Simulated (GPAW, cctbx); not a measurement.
## By hand: from a DFT structure factor to an extinction distance in WC

WC, P-6m2 (no. 187), a = 2.9221 Å, b = 2.9221 Å, c = 2.8457 Å, α = 90.00°, β = 90.00°, γ = 120.00°.

| atom | mult. | x | y | z |
| --- | --- | --- | --- | --- |
| W1 | 1 | 0 | 0 | 0 |
| C1 | 1 | 1/3 | 2/3 | 1/2 |

The start was typed in with rough parameters and relaxed.

A DFT run (GPAW, PBE, 550 eV, 8×9×9 k-points (along the axes of the calculation cell), Fermi–Dirac width 0.1 eV) gives the static X-ray structure factor of 001 as 60.016 e for the conventional cell; superposed free atoms give 60.299 e. **Problem.** Find the Fourier component V of the crystal potential and the two-beam extinction distance at 120 kV in both cases.

**1. Geometry**

The cell volume is Ω = 21.04 Å³ and d(001) = 2.8457 Å, so g = 1/d = 0.3514 Å⁻¹.

**2. The nuclei**

Electrons feel nuclei as well as electrons, so the nuclear charges are summed with the same phases.

Phase sums Σ exp(2πi h·x), turned so that the total is real and positive: W +1.000, C -1.000. Then F_Z = 74 × (+1.000) + 6 × (-1.000) = 68.00 e. The electron term has the same sign for this reflection.

**3. Mott–Bethe**

Poisson's equation, term by term, gives V = (e/4πε₀)(F_Z − F)/(πΩg²), with e/4πε₀ = 14.3996 V Å.

The prefactor is 14.3996 × 2.8457²/(π × 21.04) = 1.76386 V per electron. Free atoms: (68.00 − 60.299) × 1.76386 = 13.583 V. Crystal: (68.00 − 60.016) × 1.76386 = 14.083 V. F changes by -0.47 % and V by +3.7 %: the same 0.28 e is measured against F_Z − F = 7.7 e in place of F = 60.3 e.

**4. Extinction distance**

In the two-beam case ξ = 1/(λU) with U = 2γm₀eV/h², that is ξ = 150.41 V Å²/(γλV).

At 120 kV, λ = 0.03349 Å and γ = 1.2348. Free atoms: ξ = 268 Å. Crystal: ξ = 258 Å. The thickness fringes go as sin²(πt/ξ), so the two patterns slip by a quarter of a period when t|1/ξ₁ − 1/ξ₀| = 1/4, at t ≈ 182 nm. Thermal motion, absorption and many-beam coupling, left out here, change a real pattern.

**5. Answer**

V(001) is 14.08 V against 13.58 V, and ξ is 258 against 268 Å. Limits: static atoms, two beams.

Measured cost of the runs behind these results (WC), on shared hosts:

| program | run | level | atoms | k-mesh | cutoff | hardware | wall time |
| --- | --- | --- | --- | --- | --- | --- | --- |
| GPAW | relaxation | PBE | 2 | 8×9×9 | 670 eV | 4 MPI ranks of Arm Neoverse V2 | 9.2 s |
| GPAW | SCF and density | PBE | 2 | 8×9×9 | 550 eV | 4 MPI ranks of Arm Neoverse V2 | 4.6 s |
| cctbx | structure factors | – | – | – | – | 1 thread of Arm Neoverse V2 | 0.28 s |

Each time is that of one step. Some steps read the files of earlier runs, which need not all be listed here.
